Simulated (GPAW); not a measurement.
# Screening of a field by 1T-SrBr2 monolayer, part 2 of 2

How does 1T-SrBr2 monolayer screen a perpendicular field?

GPAW 26.7.0; GPAW, PAW setups; layer in a repeated cell with vacuum, relaxation of atoms and in-plane cell (the session's first sound run).

So far. Step 5 (Field on): The dipole is now -0.0412 e Å, against 2.1e-4 in the run without a field.

## (7) In a field

Level of this step: GPAW, PAW setups; slab in vacuum (GPAW).

Input file run.py:

```python
import json
import numpy as np
from ase import Atoms
from gpaw import GPAW, PW
from gpaw.external import ConstantElectricField

slab = Atoms(
    ['Br', 'Sr', 'Br'],
    positions=[
        [2.31036, 1.33389, 8.00000],
        [0.00000, -0.00000, 9.55736],
        [0.00000, 2.66777, 11.11472]],
    cell=[[4.62072, 0.0, 0.0], [-2.31036, 4.00167, 0.0], [0.0, 0.0, 19.1147]],
    pbc=[True, True, False])

slab.calc = GPAW(mode=PW(400), xc='PBE', kpts={'size': (9, 9, 1), 'gamma': True},
                 occupations={'name': 'fermi-dirac', 'width': 0.05}, nbands='160%',
                 convergence={'density': 1e-05}, maxiter=200,
                 poissonsolver={'dipolelayer': 'xy'},
                 external=ConstantElectricField(0.05, [0, 0, 1]),
                 symmetry={'tolerance': 1e-3}, txt='slab.txt')
result = {}
energy = slab.get_potential_energy()
fermi = slab.calc.get_fermi_level()
v = slab.calc.get_electrostatic_potential().mean((0, 1)) - fermi
n = slab.calc.get_pseudo_density().mean((0, 1))
L = slab.cell[2, 2]
z = np.arange(len(v)) * L / len(v)
low, high = slab.positions[:, 2].min(), slab.positions[:, 2].max()
below, above = np.interp([low - 5.8, high + 5.8], z, v)
slopes = [np.interp(x, z, np.gradient(v, z)) for x in (low - 5.8, high + 5.8)]
eps = np.array([[slab.calc.get_eigenvalues(k, s) for k in range(len(slab.calc.get_ibz_k_points()))]
                for s in range(slab.calc.get_number_of_spins())]) - fermi
top, bottom = eps[eps < 0].max(), eps[eps > 0].min()
dipole = slab.get_dipole_moment()[2]
print(f'energy {energy:.4f} eV, Fermi level {fermi:.4f} eV, dipole {dipole:.5f} e A')
print(f'potential 5.8 A off the faces, from the Fermi level: lower {below:.4f} eV, upper {above:.4f} eV')
print(f'slope of the potential there: lower {slopes[0]:.5f}, upper {slopes[1]:.5f} eV/A')
print(f'nearest levels on the mesh: {top:.4f} and {bottom:.4f} eV')
print('magnetic moment', round(slab.get_magnetic_moment(), 3))
result.update(energy=energy, fermi=fermi, dipole=dipole, below=below, above=above, slopes=slopes, edges=[top, bottom],
              z=z.tolist(), v=v.tolist(), n=n.tolist(), positions=slab.positions.tolist(),
              forces=slab.get_forces(apply_constraint=False).tolist(), moments=slab.get_magnetic_moments().tolist())
json.dump(result, open('result.json', 'w'))
```

Launch:

```sh
$ OMP_NUM_THREADS=1 OPENBLAS_NUM_THREADS=1 python run.py
```

Log:

```text
energy -11.2919 eV, Fermi level -2.9567 eV, dipole 0.02058 e A
potential 5.8 A off the faces, from the Fermi level: lower 5.5260 eV, upper 5.3245 eV
slope of the potential there: lower 0.00000, upper -0.00001 eV/A
nearest levels on the mesh: -2.0657 and 2.9376 eV
magnetic moment 0.0
```

It took 34 s on 1 thread of Intel Xeon Platinum 8559C (Emerald Rapids), shared host; peak memory 0.34 GiB.

Electrostatic potential energy of an electron (without an applied field's), less the Fermi level, planar mean against z:

z (Å), electrostatic potential energy of an electron (without an applied field's), less the Fermi level, planar mean (eV) and a bar from the least value:
```
      0.0       5.43 ##############################
      0.5       5.53 ##############################
      1.0       5.53 ##############################
      1.5       5.53 ##############################
      2.0       5.53 ##############################
      2.5       5.53 ##############################
      3.0       5.53 ##############################
      3.5       5.53 ##############################
      4.0       5.53 ##############################
      4.5       5.53 ##############################
      5.0       5.52 ##############################
      5.5       5.51 ##############################
      6.0       5.46 ##############################
      6.5       5.23 #############################
      7.0       4.12 ###########################
      7.5      -0.54 ##################
      8.0      -7.18 ####
      8.5      -3.28 ############
      9.0      -3.74 ###########
      9.5      -9.06 
     10.0      -5.09 ########
     10.5      -2.60 #############
     11.0      -7.13 ####
     11.5      -2.55 #############
     12.0       3.36 ##########################
     12.5       4.91 #############################
     13.0       5.24 #############################
     13.5       5.31 ##############################
     14.0       5.32 ##############################
     14.5       5.32 ##############################
     15.0       5.32 ##############################
     15.5       5.32 ##############################
     16.0       5.32 ##############################
     16.5       5.32 ##############################
     17.0       5.32 ##############################
     17.5       5.32 ##############################
     18.0       5.32 ##############################
     18.5       5.32 ##############################
     19.0       5.39 ##############################
```

## (8) In a field

Edit run.py of step 7 so:

```diff
@@ -19,3 +19,3 @@
                  poissonsolver={'dipolelayer': 'xy'},
-                 external=ConstantElectricField(0.05, [0, 0, 1]),
+                 external=ConstantElectricField(0.1, [0, 0, 1]),
                  symmetry={'tolerance': 1e-3}, txt='slab.txt')
```

Log:

```text
energy -11.2934 eV, Fermi level -2.9570 eV, dipole 0.04116 e A
potential 5.8 A off the faces, from the Fermi level: lower 5.6272 eV, upper 5.2243 eV
slope of the potential there: lower 0.00000, upper -0.00001 eV/A
nearest levels on the mesh: -2.0646 and 2.9340 eV
magnetic moment 0.0
```

Elapsed: 34 s, on 1 thread; peak memory 0.34 GiB.

Table of electrostatic potential energy of an electron (without an applied field's), less the Fermi level, planar mean by z:

z (Å), electrostatic potential energy of an electron (without an applied field's), less the Fermi level, planar mean (eV) and a bar from the least value:
```
      0.0       5.43 ##############################
      0.5       5.63 ##############################
      1.0       5.63 ##############################
      1.5       5.63 ##############################
      2.0       5.63 ##############################
      2.5       5.63 ##############################
      3.0       5.63 ##############################
      3.5       5.63 ##############################
      4.0       5.63 ##############################
      4.5       5.63 ##############################
      5.0       5.62 ##############################
      5.5       5.61 ##############################
      6.0       5.56 ##############################
      6.5       5.32 #############################
      7.0       4.21 ###########################
      7.5      -0.46 ##################
      8.0      -7.12 ####
      8.5      -3.24 ############
      9.0      -3.72 ###########
      9.5      -9.06 
     10.0      -5.10 ########
     10.5      -2.63 #############
     11.0      -7.18 ####
     11.5      -2.62 #############
     12.0       3.27 #########################
     12.5       4.81 ############################
     13.0       5.14 #############################
     13.5       5.21 #############################
     14.0       5.22 #############################
     14.5       5.22 #############################
     15.0       5.22 #############################
     15.5       5.22 #############################
     16.0       5.22 #############################
     16.5       5.22 #############################
     17.0       5.22 #############################
     17.5       5.22 #############################
     18.0       5.22 #############################
     18.5       5.22 #############################
     19.0       5.36 #############################
```

The dipole is now 0.0412 e Å, against 2.1e-4 in the run without a field.

## (9) Field on

Edit run.py of step 8 so:

```diff
@@ -19,3 +19,3 @@
                  poissonsolver={'dipolelayer': 'xy'},
-                 external=ConstantElectricField(0.1, [0, 0, 1]),
+                 external=ConstantElectricField(0.2, [0, 0, 1]),
                  symmetry={'tolerance': 1e-3}, txt='slab.txt')
```

Log:

```text
energy -11.2996 eV, Fermi level -2.9591 eV, dipole 0.08233 e A
potential 5.8 A off the faces, from the Fermi level: lower 5.8311 eV, upper 5.0254 eV
slope of the potential there: lower 0.00000, upper -0.00001 eV/A
nearest levels on the mesh: -2.0593 and 2.9199 eV
magnetic moment 0.0
```

The job ended after 37 s (1 thread; peak memory 0.34 GiB).

The electrostatic potential energy of an electron (without an applied field's), less the Fermi level, planar mean by z:

| z (Å) | electrostatic potential energy of an electron (without an applied field's), less the Fermi level, planar mean (eV) |
| --- | --- |
| 0.0 | 5.43 |
| 0.5 | 5.83 |
| 1.0 | 5.83 |
| 1.5 | 5.83 |
| 2.0 | 5.83 |
| 2.5 | 5.83 |
| 3.0 | 5.83 |
| 3.5 | 5.83 |
| 4.0 | 5.83 |
| 4.5 | 5.83 |
| 5.0 | 5.83 |
| 5.5 | 5.82 |
| 6.0 | 5.76 |
| 6.5 | 5.52 |
| 7.0 | 4.39 |
| 7.5 | -0.313 |
| 8.0 | -7.01 |
| 8.5 | -3.17 |
| 9.0 | -3.68 |
| 9.5 | -9.05 |
| 10.0 | -5.13 |
| 10.5 | -2.70 |
| 11.0 | -7.28 |
| 11.5 | -2.76 |
| 12.0 | 3.10 |
| 12.5 | 4.63 |
| 13.0 | 4.94 |
| 13.5 | 5.01 |
| 14.0 | 5.02 |
| 14.5 | 5.02 |
| 15.0 | 5.03 |
| 15.5 | 5.03 |
| 16.0 | 5.03 |
| 16.5 | 5.03 |
| 17.0 | 5.03 |
| 17.5 | 5.03 |
| 18.0 | 5.03 |
| 18.5 | 5.03 |
| 19.0 | 5.29 |

The dipole is now 0.0823 e Å, against 2.1e-4 in the run without a field.

## (10) Field on

Edit run.py of step 9 so:

```diff
@@ -19,3 +19,3 @@
                  poissonsolver={'dipolelayer': 'xy'},
-                 external=ConstantElectricField(0.2, [0, 0, 1]),
+                 external=ConstantElectricField(0.3, [0, 0, 1]),
                  symmetry={'tolerance': 1e-3}, txt='slab.txt')
```

Log:

```text
energy -11.3099 eV, Fermi level -2.9641 eV, dipole 0.12353 e A
potential 5.8 A off the faces, from the Fermi level: lower 6.0385 eV, upper 4.8296 eV
slope of the potential there: lower -0.00000, upper -0.00001 eV/A
nearest levels on the mesh: -2.0493 and 2.8959 eV
magnetic moment 0.0
```

It took 37 s on 1 thread; peak memory 0.34 GiB.

Table of electrostatic potential energy of an electron (without an applied field's), less the Fermi level, planar mean by z:

| z (Å) | electrostatic potential energy of an electron (without an applied field's), less the Fermi level, planar mean (eV) |
| --- | --- |
| 0.0 | 5.43 |
| 0.5 | 6.04 |
| 1.0 | 6.04 |
| 1.5 | 6.04 |
| 2.0 | 6.04 |
| 2.5 | 6.04 |
| 3.0 | 6.04 |
| 3.5 | 6.04 |
| 4.0 | 6.04 |
| 4.5 | 6.04 |
| 5.0 | 6.03 |
| 5.5 | 6.02 |
| 6.0 | 5.97 |
| 6.5 | 5.72 |
| 7.0 | 4.57 |
| 7.5 | -0.160 |
| 8.0 | -6.89 |
| 8.5 | -3.09 |
| 9.0 | -3.64 |
| 9.5 | -9.05 |
| 10.0 | -5.16 |
| 10.5 | -2.76 |
| 11.0 | -7.39 |
| 11.5 | -2.90 |
| 12.0 | 2.93 |
| 12.5 | 4.44 |
| 13.0 | 4.75 |
| 13.5 | 4.81 |
| 14.0 | 4.83 |
| 14.5 | 4.83 |
| 15.0 | 4.83 |
| 15.5 | 4.83 |
| 16.0 | 4.83 |
| 16.5 | 4.83 |
| 17.0 | 4.83 |
| 17.5 | 4.83 |
| 18.0 | 4.83 |
| 18.5 | 4.83 |
| 19.0 | 5.23 |

The dipole is now 0.124 e Å, against 2.1e-4 in the run without a field.

## (11) The series

The members are put on one axis.

This step: induced dipole against applied field (GPAW 26.7.0).

The dipole along the normal by field:

| field (V/Å) | dipole along the normal (e·Å) |
| --- | --- |
| -0.200 | -0.0823 |
| -0.100 | -0.0412 |
| -0.050 | -0.0206 |
| 0.000 | 2.1e-4 |
| 0.050 | 0.0206 |
| 0.100 | 0.0412 |
| 0.200 | 0.0823 |
| 0.300 | 0.124 |

## (12) A changed run

One more run, with changed settings.

This step: GPAW, PAW setups; slab in vacuum (GPAW 26.7.0).

Edit run.py of step 10 so:

```diff
@@ -17,5 +17,5 @@
                  occupations={'name': 'fermi-dirac', 'width': 0.05}, nbands='160%',
-                 convergence={'density': 1e-05}, maxiter=200,
+                 convergence={'density': 1e-05}, maxiter=50,
                  poissonsolver={'dipolelayer': 'xy'},
-                 external=ConstantElectricField(0.3, [0, 0, 1]),
+                 external=ConstantElectricField(1.5, [0, 0, 1]),
                  symmetry={'tolerance': 1e-3}, txt='slab.txt')
```

Log:

```text
energy -11.7680 eV, Fermi level -5.1140 eV, dipole 0.80887 e A
potential 5.8 A off the faces, from the Fermi level: lower 11.8198 eV, upper 4.1075 eV
slope of the potential there: lower -0.22529, upper 0.00490 eV/A
nearest levels on the mesh: -0.0134 and 0.1019 eV
magnetic moment 0.0
```

Wall time 66 s (1 thread); peak memory 0.34 GiB.

The run finished. A setting was moved off its sound value on purpose, so it serves as a test and not as the result.

The fault put into the input: a field far too strong (field = 1.5).

Side by side:

| quantity | this run | sound run | difference |
| --- | --- | --- | --- |
| dipole along the normal (e·Å) | 0.80887 | 2.106e-4 | 0.809 |

One result that differs is the dipole along the normal, 0.809 e·Å against 2.1e-4 e·Å.

## (13) Results

```json
{
 "work function, both faces (Fermi level placed in the gap by the smearing)": "5.09 eV",
 "ionisation energy from the upper face (highest filled level on the mesh)": "7.49 eV",
 "electron affinity from the upper face (lowest empty Kohn-Sham level on the mesh)": "2.49 eV",
 "dipole along the normal": "2.1e-4 e Å",
 "induced dipole per field": "0.412 e Å per V/Å",
 "out-of-plane polarisability per area, α/(ε0 A)": "4.03 Å"
}
```

What this shows: The field induces 0.412 e Å per V/Å, a polarisable thickness α/(ε0 A) of 4.03 Å beside 3.11 Å between the outermost nuclei. A perfect conductor would give the distance between its two image planes; a dielectric of thickness t gives t(1 - 1/ε). The levels nearest the Fermi level on the mesh lie 5.00 eV apart, so the slab is gapped there: the smearing puts the Fermi level inside the gap, and from either face the ionisation energy is the work function plus 2.4 eV. Both are Kohn-Sham levels on the mesh, and semilocal gaps are too small, so the affinity tends to come out too large and the ionisation energy too small. The induced dipole is linear in the field over this range. The starting lattice was a guess from atomic radii; the relaxation moved it by 9 %. The small printed dipole stands for a step of -2.1 meV from the lower to the upper face, and the probes find -2.3 meV; values this small are near the numerical noise of both. The layer's cell and atoms come from the relaxation; spin-orbit coupling and temperature are left out.

[Logs are printed without paths, hosts, clocks, repeated set-up lines and the standing remarks that a program may print on its own settings, such as how far it seeks lower states.]

[Hosts, paths, dates, database ids (printed as entryN), source tags and the programs' standing remarks are cut or masked in the printed files.]
